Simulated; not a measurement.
# 2H-WTe2 monolayer in a perpendicular field

Aim: how the 2H-WTe2 monolayer screens a field along its normal, and what the field does to its bands. A positive field points along +c.

Calculated with an electronic-structure code; plane-wave DFT, PBE-D3(BJ), built-in PAW.

### Step 1. Starting point

The cell holds 3 atoms: 2 Te and 1 W. Its edges and angles: a = 3.550 Å, b = 3.550 Å, c = 38.984 Å, α = 90.0°, β = 90.0°, γ = 120.0°. Vacuum lies along c.

### Step 2. Relaxation

The starting cell is a guess, so the in-plane lattice and the atoms are relaxed first, with the slab cut off from its images along the normal.

Contents of input.yaml:

```yaml
crystal:
  lattice:
    - [3.55, 0.0, 0.0]
    - [-1.775, 3.0743901834, 0.0]
    - [0.0, 0.0, 38.9836318417]
  atoms:
    - { symbol: Te, position: [0.3333333333, 0.6666666667, 0.4489063531] }
    - { symbol: W, position: [0.0, 0.0, 0.5] }
    - { symbol: Te, position: [0.3333333333, 0.6666666667, 0.5510936469] }
  periodic: [true, true, false]
kpoints:
  mp_grid: { grid: [12, 12, 1] }
hamiltonian:
  xc: pbe
  dispersion: d3bj
scf:
  occupations: { method: fermi_dirac, width: 0.05 }
  convergence: { dr2_threshold: 1.0e-09 }
relax:
  f_tol: 0.004
  max_steps: 90
  cell: {}
output:
  write_potential: true
  write_density: true
  volumetric_format: npy
```

Launch:

```bash
$ dft run input.yaml --threads 2 --pin off --max-ram 3072MiB --backend cpu --events-out ev --progress --plain --runs-dir out
```

Numbers of over 12 decimals in the logs are rounded to 6 here.

Log:

```text
Warning: relax.cell: scf.convergence.dr2_threshold = 1e-9 eV is looser than the 1.53419757502e-10 eV advised for a relaxation that steers and ends on the stress (1e-10 eV for each atom of the cell: 3, times the square of relax.cell.stress_2d_tol = 0.05 N/m over 14.0 Å (the atoms' height at the walk's start and 5 Å past either face), 3.576e-2 GPa, over a crystal's default 0.05). What an SCF threshold leaves in a stress goes as its square root, and in the free energy as the threshold itself, and one threshold admits the most on a small cell: [figures from the program's tests cut] Set scf.convergence.dr2_threshold to 1.53419757502e-10 eV or tighter. [rest of the remark cut]
Engine: dft, x86_64-unknown-linux-gnu
Pseudopotentials: kind: paw
Pseudopotential: Te, paw, valence charge 16, recommended cutoff 420 eV (normal), Te.paw
Pseudopotential: W, paw, valence charge 14, recommended cutoff 420 eV (normal), W.paw
Functional definition: PBE
  parameter kappa = 0.804
  parameter beta = 0.066725
  exchange = pbe_x(kappa = kappa, mu = beta*pi^2/3)
  correlation = pbe_c(beta = beta)
Crystal: 3 atoms, lattice volume = 425.471 Å³
Basis set: ecut = 420 eV, 8213 PW (Γ), exchange–correlation on 48×48×540 points (8 copies of the dense FFT grid, shifted against one another)
Bands: 28, of which v1, the nominal top of the filled ones, is band 23 counted from 1 (22 counted from 0)
Symmetry: 12 space group operations
Space group: P-6m2 (ITA 187), of the structure as read, at distance tolerance 7.5e-5 Å
k-points: 19 of 144 (time reversal used)
Non-local potential: Te, projectors of the file, l = 0: 2, l = 1: 2, l = 2: 2, l = 3: 2
Non-local potential: W, projectors of the file, l = 0: 3, l = 1: 2, l = 2: 2, l = 3: 1
PAW form: soft (Blöchl's): semilocal exchange-correlation on the pseudo side does not see the compensation charge
PAW one-centre angular grid: Te, 590 points (default); XC on 64 Gauss nodes
PAW one-centre angular grid: W, 590 points (default); XC on 64 Gauss nodes
Initial density: superposition of atomic densities (neutral atoms: chi_scale 0, normalization atom), corrected by the library's trained network
Initial wavefunctions: pseudopotential atomic-orbital guess
Functional: x = pbe(κ = 0.804, μ = 0.219515), c = pbe(β = 0.066725)
SCF iter   1: F=—  HF=-24345.652287 eV  |F-HF|=—  |Δ(HF+E_count)|=         —  Δρ=1.99e-3  dr2=1.56e-2  ethr=1.77e-3  ⟨swp⟩=15.0  Hψ=3917  notcnv=0
preconditioner: auto → Resta (q_TF=auto, 1.883 Å⁻¹)  ε∞=2.2  [insulator: Δε(μ)=0.926 eV  Ē_g=6.973 eV  σ=0.050 eV  W_gap=1.00  n_scr=22 (ndim 8)  ℏωp=7.6 eV  f_vac=0.787  D(μ)=0.00/eV (n_scr^D=0)  ε∞_Penn≈2.2  vacuum switching on, ρ_ref=3.5e-3 e/Å³]
SCF iter   2: F=—  HF=-24345.655041 eV  |F-HF|=—  |Δ(HF+E_count)|=   2.75e-3  Δρ=1.05e-3  dr2=5.04e-3  ethr=3.40e-5  ⟨swp⟩=3.4  Hψ=1315  notcnv=0  defer=2
SCF iter   3: F=—  HF=-24345.658244 eV  |F-HF|=—  |Δ(HF+E_count)|=   3.20e-3  Δρ=9.54e-4  dr2=1.56e-2  ethr=1.10e-5  ⟨swp⟩=3.1  Hψ=914  notcnv=0  defer=2  recentre
SCF iter   4: F=—  HF=-24345.657042 eV  |F-HF|=—  |Δ(HF+E_count)|=   1.20e-3  Δρ=2.14e-4  dr2=2.60e-4  ethr=1.10e-5  ⟨swp⟩=2.8  Hψ=811  notcnv=0  defer=2
SCF iter   5: F=—  HF=-24345.657107 eV  |F-HF|=—  |Δ(HF+E_count)|=   6.44e-5  Δρ=4.91e-5  dr2=1.44e-5  ethr=5.66e-7  ⟨swp⟩=3.2  Hψ=922  notcnv=0  defer=2
SCF iter   6: F=—  HF=-24345.657101 eV  |F-HF|=—  |Δ(HF+E_count)|=   5.91e-6  Δρ=1.44e-5  dr2=2.93e-6  ethr=3.13e-8  ⟨swp⟩=3.5  Hψ=1115  notcnv=0  defer=2
SCF iter   7: F=—  HF=-24345.657123 eV  |F-HF|=—  |Δ(HF+E_count)|=   2.21e-5  Δρ=4.28e-6  dr2=2.46e-7  ethr=6.36e-9  ⟨swp⟩=2.2  Hψ=685  notcnv=0  defer=2
SCF iter   8: F=-24345.657123 eV  HF=-24345.657123 eV  |F-HF|=2.41e-9  |Δ(HF+E_count)|=   3.50e-8  Δρ=4.30e-7  dr2=6.14e-10  ethr=2.17e-12  ⟨swp⟩=13.2  Hψ=5177  notcnv=0
SCF 1 converged in 8 iterations: F = -24345.657123 eV  dr2 = 6.14e-10
  greatest PAW one-centre occupation: 1.000 electrons in one spin orbital (limit 2), on the W atom at site 1 (counted from 0), in its partial waves of l = 0
relax step   1: F+E_penalty+E_count = -24345.65712298 eV  Δ(F+E_penalty+E_count) = +0.000e0 eV  max|allowed force component| = 2.089e0 eV/Å  Δτ_max = 0.0000 Å  P = -5.402 N/m  Ω = 425.471 Å³  fix = [c, alpha, beta]  reactions: c -0.000 N/m  (8 SCF iters, accepted)
Crystal: 3 atoms, lattice volume = 420.951 Å³
Basis set: ecut = 420 eV, 8129 PW (Γ), exchange–correlation on 48×48×540 points (8 copies of the dense FFT grid, shifted against one another)
Initial density: handed on by an earlier stage of this run
Initial wavefunctions: those handed on with the density
iter 1 solved again at ethr=7.47e-4 eV; its pass at ethr=3.10e-3 eV (dr2=3.44e-1 eV) is discarded
SCF iter   1: F=—  HF=-24346.130463 eV  |F-HF|=—  |Δ(HF+E_count)|=         —  Δρ=6.44e-3  dr2=3.48e-1  ethr=7.47e-4  ⟨swp⟩=2.0  Hψ=4071  notcnv=0
preconditioner: auto → Resta (q_TF=auto, 1.886 Å⁻¹)  ε∞=2.0  [insulator: Δε(μ)=0.999 eV  Ē_g=7.529 eV  σ=0.050 eV  W_gap=1.00  n_scr=22 (ndim 8)  ℏωp=7.7 eV  f_vac=0.798  D(μ)=0.00/eV (n_scr^D=0)  ε∞_Penn≈2.0  vacuum switching on, ρ_ref=4.1e-3 e/Å³]
SCF iter   2: F=—  HF=-24346.143882 eV  |F-HF|=—  |Δ(HF+E_count)|=   1.34e-2  Δρ=5.48e-3  dr2=5.16e-1  ethr=7.47e-4  ⟨swp⟩=4.1  Hψ=958  notcnv=0
SCF iter   3: F=—  HF=-24346.080474 eV  |F-HF|=—  |Δ(HF+E_count)|=   6.34e-2  Δρ=2.13e-3  dr2=1.69e-2  ethr=7.47e-4  ⟨swp⟩=3.9  Hψ=1077  notcnv=0  defer=3
SCF iter   4: F=—  HF=-24346.076516 eV  |F-HF|=—  |Δ(HF+E_count)|=   3.96e-3  Δρ=4.73e-4  dr2=5.92e-4  ethr=3.67e-5  ⟨swp⟩=3.3  Hψ=930  notcnv=0  defer=3
SCF iter   5: F=—  HF=-24346.076491 eV  |F-HF|=—  |Δ(HF+E_count)|=   2.54e-5  Δρ=1.01e-4  dr2=5.90e-5  ethr=1.29e-6  ⟨swp⟩=3.8  Hψ=1164  notcnv=0  defer=3
SCF iter   6: F=—  HF=-24346.076508 eV  |F-HF|=—  |Δ(HF+E_count)|=   1.72e-5  Δρ=2.16e-5  dr2=2.94e-6  ethr=1.28e-7  ⟨swp⟩=3.1  Hψ=805  notcnv=0  defer=3
SCF iter   7: F=—  HF=-24346.076525 eV  |F-HF|=—  |Δ(HF+E_count)|=   1.62e-5  Δρ=3.38e-6  dr2=8.34e-8  ethr=6.38e-9  ⟨swp⟩=3.2  Hψ=972  notcnv=0  defer=3
SCF iter   8: F=—  HF=-24346.076525 eV  |F-HF|=—  |Δ(HF+E_count)|=   6.13e-8  Δρ=8.25e-7  dr2=4.08e-9  ethr=1.81e-10  ⟨swp⟩=3.2  Hψ=1162  notcnv=0  defer=3
SCF iter   9: F=-24346.076525 eV  HF=-24346.076525 eV  |F-HF|=1.35e-9  |Δ(HF+E_count)|=   9.76e-9  Δρ=1.89e-7  dr2=2.32e-10  ethr=2.17e-12  ⟨swp⟩=13.0  Hψ=4252  notcnv=0
SCF 2 converged in 9 iterations: F = -24346.076525 eV  dr2 = 2.32e-10
  greatest PAW one-centre occupation: 0.999 electrons in one spin orbital (limit 2), on the W atom at site 1 (counted from 0), in its partial waves of l = 0
relax step   2: F+E_penalty+E_count = -24346.07652459 eV  Δ(F+E_penalty+E_count) = -4.194e-1 eV  max|allowed force component| = 2.921e-1 eV/Å  Δτ_max = 0.1959 Å  P = -0.044 N/m  Ω = 420.951 Å³  energy of the carried Pulay correction = +1.614e-4 eV  fix = [c, alpha, beta]  reactions: c -0.000 N/m  (9 SCF iters, accepted)
Crystal: 3 atoms, lattice volume = 416.160 Å³
Basis set: ecut = 420 eV, 8081 PW (Γ), exchange–correlation on 48×48×540 points (8 copies of the dense FFT grid, shifted against one another)
iter 1 solved again at ethr=6.91e-6 eV; its pass at ethr=3.10e-3 eV (dr2=3.18e-3 eV) is discarded
SCF iter   1: F=—  HF=-24346.085398 eV  |F-HF|=—  |Δ(HF+E_count)|=         —  Δρ=8.58e-4  dr2=3.14e-3  ethr=6.91e-6  ⟨swp⟩=3.1  Hψ=4007  notcnv=0
preconditioner: auto → Resta (q_TF=auto, 1.890 Å⁻¹)  ε∞=2.0  [insulator: Δε(μ)=1.214 eV  Ē_g=7.571 eV  σ=0.050 eV  W_gap=1.00  n_scr=22 (ndim 8)  ℏωp=7.7 eV  f_vac=0.794  D(μ)=0.00/eV (n_scr^D=0)  ε∞_Penn≈2.0  vacuum switching on, ρ_ref=4.2e-3 e/Å³]
SCF iter   2: F=—  HF=-24346.084744 eV  |F-HF|=—  |Δ(HF+E_count)|=   6.54e-4  Δρ=3.99e-4  dr2=9.08e-4  ethr=6.83e-6  ⟨swp⟩=3.5  Hψ=1025  notcnv=0
SCF iter   3: F=—  HF=-24346.084823 eV  |F-HF|=—  |Δ(HF+E_count)|=   7.91e-5  Δρ=3.57e-4  dr2=1.59e-3  ethr=1.97e-6  ⟨swp⟩=3.1  Hψ=912  notcnv=0
SCF iter   4: F=—  HF=-24346.084641 eV  |F-HF|=—  |Δ(HF+E_count)|=   1.82e-4  Δρ=1.09e-4  dr2=3.15e-5  ethr=1.97e-6  ⟨swp⟩=2.7  Hψ=731  notcnv=0
SCF iter   5: F=—  HF=-24346.084638 eV  |F-HF|=—  |Δ(HF+E_count)|=   3.21e-6  Δρ=2.03e-5  dr2=2.53e-6  ethr=6.85e-8  ⟨swp⟩=3.7  Hψ=1031  notcnv=0
SCF iter   6: F=—  HF=-24346.084660 eV  |F-HF|=—  |Δ(HF+E_count)|=   2.21e-5  Δρ=3.94e-6  dr2=2.24e-7  ethr=5.49e-9  ⟨swp⟩=3.2  Hψ=915  notcnv=0
SCF iter   7: F=—  HF=-24346.084660 eV  |F-HF|=—  |Δ(HF+E_count)|=   2.25e-8  Δρ=1.29e-6  dr2=1.86e-8  ethr=4.88e-10  ⟨swp⟩=3.1  Hψ=878  notcnv=0
SCF iter   8: F=-24346.084660 eV  HF=-24346.084660 eV  |F-HF|=1.19e-9  |Δ(HF+E_count)|=   1.01e-8  Δρ=1.49e-7  dr2=1.21e-10  ethr=2.17e-12  ⟨swp⟩=12.5  Hψ=4996  notcnv=0
SCF 3 converged in 8 iterations: F = -24346.084660 eV  dr2 = 1.21e-10
relax step   3: F+E_penalty+E_count = -24346.08466000 eV  Δ(F+E_penalty+E_count) = -8.135e-3 eV  max|allowed force component| = 7.355e-2 eV/Å  Δτ_max = 0.0327 Å  P = -0.197 N/m  Ω = 416.160 Å³  energy of the carried Pulay correction = +3.344e-4 eV  fix = [c, alpha, beta]  reactions: c -0.000 N/m  (8 SCF iters, accepted)
[...]
relax step   4: F+E_penalty+E_count = -24346.08505429 eV  Δ(F+E_penalty+E_count) = -3.943e-4 eV  max|allowed force component| = 2.308e-3 eV/Å  Δτ_max = 0.0044 Å  P = -0.007 N/m  Ω = 415.865 Å³  energy of the carried Pulay correction = +3.451e-4 eV  fix = [c, alpha, beta]  reactions: c -0.000 N/m  (7 SCF iters, accepted)
Initial wavefunctions: pseudopotential atomic-orbital guess (no wavefunctions were taken with the density)
iter 1 solved again at ethr=3.57e-8 eV; its pass at ethr=3.10e-3 eV (dr2=1.64e-5 eV) is discarded
SCF iter   1: F=—  HF=-24346.084652 eV  |F-HF|=—  |Δ(HF+E_count)|=         —  Δρ=1.48e-5  dr2=1.27e-7  ethr=3.57e-8  ⟨swp⟩=7.7  Hψ=6654  notcnv=0
preconditioner: auto → Resta (q_TF=auto, 1.890 Å⁻¹)  ε∞=2.0  [insulator: Δε(μ)=1.199 eV  Ē_g=7.578 eV  σ=0.050 eV  W_gap=1.00  n_scr=22 (ndim 8)  ℏωp=7.7 eV  f_vac=0.795  D(μ)=0.00/eV (n_scr^D=0)  ε∞_Penn≈2.0  vacuum switching on, ρ_ref=4.2e-3 e/Å³]
SCF iter   2: F=—  HF=-24346.084677 eV  |F-HF|=—  |Δ(HF+E_count)|=   2.56e-5  Δρ=7.42e-6  dr2=3.53e-8  ethr=2.76e-10  ⟨swp⟩=3.9  Hψ=1362  notcnv=0
SCF iter   3: F=—  HF=-24346.084677 eV  |F-HF|=—  |Δ(HF+E_count)|=   4.48e-8  Δρ=2.24e-6  dr2=6.07e-8  ethr=7.68e-11  ⟨swp⟩=3.0  Hψ=1128  notcnv=0
SCF iter   4: F=—  HF=-24346.084677 eV  |F-HF|=—  |Δ(HF+E_count)|=   6.59e-9  Δρ=1.01e-6  dr2=4.21e-9  ethr=7.68e-11  ⟨swp⟩=3.1  Hψ=810  notcnv=0
SCF iter   5: F=-24346.084677 eV  HF=-24346.084677 eV  |F-HF|=3.75e-10  |Δ(HF+E_count)|=  4.73e-10  Δρ=2.36e-7  dr2=8.12e-11  ethr=2.17e-12  ⟨swp⟩=16.0  Hψ=5043  notcnv=0
SCF 5 converged in 5 iterations: F = -24346.084677 eV  dr2 = 8.12e-11
relax step   5: F+E_penalty+E_count = -24346.08467731 eV  Δ(F+E_penalty+E_count) = +3.770e-4 eV  max|allowed force component| = 2.249e-3 eV/Å  Δτ_max = 0.0000 Å  P = -0.005 N/m  Ω = 415.865 Å³  fix = [c, alpha, beta]  reactions: c -0.000 N/m  stress off target by 5.20e-3 N/m on what of the cell is left free  SCF on the basis re-selected at this cell (its energy is not comparable with the rows above)  (5 SCF iters)
basis re-selected at this cell: Δ(F+E_penalty+E_count) = +3.770e-4 eV, ΔP = +0.002 N/m vs the last step (what re-selecting the basis moved, of the pressure what is left beyond the Pulay correction that the steps carried, after the strain that the cell walked since its last selection, with what the two solves' SCF thresholds leave and, on support functions, any second-order correction that the steps lacked; it is no m [...]
SCF converged after 5 iterations
Free energy (F): -24346.084677 eV
Harris-Foulkes:  -24346.084677 eV  (|F-HF|=3.75e-10)
Internal energy: -24346.084677 eV  (E = F + TS)
E sigma→0 (E₀):  -24346.084677 eV
Entropy (-TS):   -0.000000 eV (-0.000 meV/atom)
Fermi energy:    -4.053352 eV
--- Per-component energies (eV) ---
  E_band       = -1404.848349
  E_kinetic    = 813.198597
  E_local      = -144734.200695  (includes V_loc(G=0)·N_el)
  E_nonlocal   = -618.296997
  E_hartree    = 72234.460982
  E_xc         = -515.790714
  E_vxc        = -447.528715  (∫ρ·V_xc dr)
  E_paw        = -17888.508809  (= ΣΔE_a)
  E_vpaw       = -886.941460  (= ΣTr[D̂ρ^β])
  E_aug_tail   = -0.000401  (compensation charges beyond the density's cutoff)
  E_ewald      = 66364.219073
  E_disp       = -1.165713  (pairwise vdW)
  E_smearing   = -0.000000  (= −TS)
  E_closure    = -0.000000  (closes the sum)
  Σ components = -24346.084677   (vs F -24346.084677, Δ=0.00e0)
--- Forces (eV/Å), atoms counted from 1 ---
  atom   1  Te    -0.00000000     0.00000000     0.00224936
  atom   2  W      0.00000000    -0.00000000    -0.00000000
  atom   3  Te     0.00000000     0.00000000    -0.00224936
  max |Σ_I F_I| component: 1.04e-16 eV/Å
--- 2D stress c σ (N/m, compression-positive) ---
       -0.005196       0.000000       0.000000
       -0.000000      -0.005196       0.000000
        0.000000       0.000000      -0.000000
  P = ½ c Tr σ = -0.0052 N/m
--- Band table (eV; the first three rows and the last of 19) ---
  k-point 0: bands = [... 19 lower, -6.4019, -5.4814, -5.4814, -5.2790, -1.4602, -1.4602, -1.1955, -1.1955, ... 1 higher]
  k-point 1: bands = [... 19 lower, -6.3152, -5.6317, -5.4980, -5.2795, -1.8312, -1.8164, -1.4050, -1.3446, ... 1 higher]
  k-point 2: bands = [... 19 lower, -6.0723, -5.9932, -5.7117, -5.3502, -2.6592, -2.2675, -1.8737, -1.0948, ... 1 higher]
  k-point 18: bands = [... 19 lower, -7.9349, -7.8502, -6.6064, -4.6433, -3.4445, -2.6370, -1.7209, -0.4586, ... 1 higher]
  the weakly bound empty levels are not read free of the cell's end (no_gap_told)
--- Relaxed structure (4 steps of the walk, 4 accepted, 1 SCFs on fresh bases) ---
  F+E_penalty+E_count = -24346.08467731 eV   max|allowed force component| = 2.249e-3 eV/Å   (the final SCF, on the basis selected at the relaxed cell)
  cell:  # Å, volume = 415.8653 Å³
    - [3.509699, 0, 0]
    - [-1.754850, 3.039489, 0]
    - [0, 0, 38.9836318417]
  atoms:
    - { symbol: Te, position: [0.333333, 0.666667, 0.453208] }
    - { symbol: W, position: [0, -2.8783559898885975e-17, 0.5] }
    - { symbol: Te, position: [0.333333, 0.666667, 0.546792] }
```

Run time: 30 s. Hardware: 2 threads of Intel Xeon 6975P-C (Granite Rapids), shared host; peak memory 0.73 GiB; 57 s of CPU time.

Relaxation path:

| step | energy less that of the first step (eV) | largest force component (eV/Å) | volume (Å³) |
| --- | --- | --- | --- |
| 1 | 0.0000 | 2.0895 | 425.47 |
| 2 | -0.4194 | 0.2921 | 420.95 |
| 3 | -0.4275 | 0.0735 | 416.16 |
| 4 | -0.4279 | 0.0023 | 415.87 |
| 5* | -0.4276 | 0.0022 | 415.87 |

Relaxation steps marked * repeat the geometry before them on a plane-wave basis chosen anew for their cell, so energy and pressure can jump there.

Forces are held to the 12 operations that the run works with; a distortion that breaks them can't arise in this run.

| cell as run | before | after | change |
| --- | --- | --- | --- |
| a (Å) | 3.550 | 3.510 | -1.1 % |
| b (Å) | 3.550 | 3.510 | -1.1 % |

The atoms that moved most (Å, along periodic axes as changes of fractional coordinates times the final cell, across vacuum about the mean position):

| atom | dx | dy | dz | length |
| --- | --- | --- | --- | --- |
| Te1 | 0.000 | 0.000 | 0.168 | 0.168 |
| Te3 | 0.000 | 0.000 | -0.168 | 0.168 |

The relaxed structure:

```cif
data_structure
_symmetry_space_group_name_H-M 'P 1'
_symmetry_Int_Tables_number 1
_cell_length_a 3.5097
_cell_length_b 3.5097
_cell_length_c 38.9836
_cell_angle_alpha 90.000
_cell_angle_beta 90.000
_cell_angle_gamma 120.000
_cell_volume 415.87
loop_
_atom_site_label
_atom_site_type_symbol
_atom_site_fract_x
_atom_site_fract_y
_atom_site_fract_z
_atom_site_occupancy
Te1 Te 0.33333 0.66667 0.45321 1
W2 W 0.00000 0.00000 0.50000 1
Te3 Te 0.33333 0.66667 0.54679 1
```

The lattice constant a goes from 3.550 to 3.510 Å.

[end of part 1 of 2]

[Logs are printed without paths, hosts, clocks, repeated set-up lines and the standing remarks that a program may print on its own settings, such as how far it seeks lower states.]

[Hosts, paths, dates, database ids (printed as entryN), source tags and the programs' standing remarks are cut or masked in the printed files.]

[Maps of the electrostatic potential energy from the program leave out the sawtooth potential of an applied field or a dipole correction, so their vacuum need not be flat; planar profiles and work functions include it.]
